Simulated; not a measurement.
Entries from a set of simulations; values are calculated unless marked as measured.

CdPb in the L10 ordering: lattice stability ahead of a resistivity run. The structure is tetragonal, space group P4/mmm (No. 123). Conventional cell: a = 3.376 Å, b = 3.376 Å, c = 4.544 Å, α = 90.00°, β = 90.00°, γ = 90.00°. Cd has 8 Pb at 3.30 Å and 4 Cd at 3.38 Å nearest. Pb has 8 Cd at 3.30 Å and 4 Pb at 3.38 Å nearest. Farther neighbours are not listed. The calculation used DFT PBEsol, scalar-relativistic, plane waves, PAW, with cutoff 420 eV, 6×6×6 k-mesh, Methfessel-Paxton occupations, smearing width 0.2 eV, 2×2×2 q-mesh in one of its runs. The phonon run of the rows without a label of their own is PBEsol, q 2×2×2, k 6×6×6. The softest mode on the q mesh is -19.7 cm⁻¹ at q = (0.5, 0, 0.5). The highest frequency, solved or plainly interpolated is 110 cm⁻¹. It took 5 runs, 93 s in all on 4 threads of Arm Neoverse V1, shared host (the runs of this entry). The lattice is dynamically unstable at this level: a mode at q = (0.5, 0, 0.5) is imaginary, 19.7i cm⁻¹, so no harmonic coupling constant or resistivity is defined for this structure. These meshes are coarse, and single modes of a metal can move by tens of cm⁻¹ with the k mesh. The mode is weak and these meshes are coarse, so a denser k mesh or another smearing could remove it. Spin–orbit coupling, left out here, matters for Pb. The structure was built from a prototype and need not be the compound's stable phase. The program's warnings: vibrations at or below zero. No spin–orbit coupling, which matters for Pb. The structure is a hand-built model. The structure was built by hand as an ordered model, and its stability against other phases was not tested.

```xyz
2
Lattice="3.3758 0.0000 0.0000 0.0000 3.3758 0.0000 0.0000 0.0000 4.5439" Properties=species:S:1:pos:R:3 pbc="T T T"
Cd    0.0000    0.0000    0.0000
Pb    1.6879    1.6879    2.2720
```

[Logs are printed without paths, hosts, clocks, repeated set-up lines and the standing remarks that a program may print on its own settings, such as how far it seeks lower states.]

[Hosts, paths, dates, database ids (printed as entryN), source tags and the programs' standing remarks are cut or masked in the printed files.]
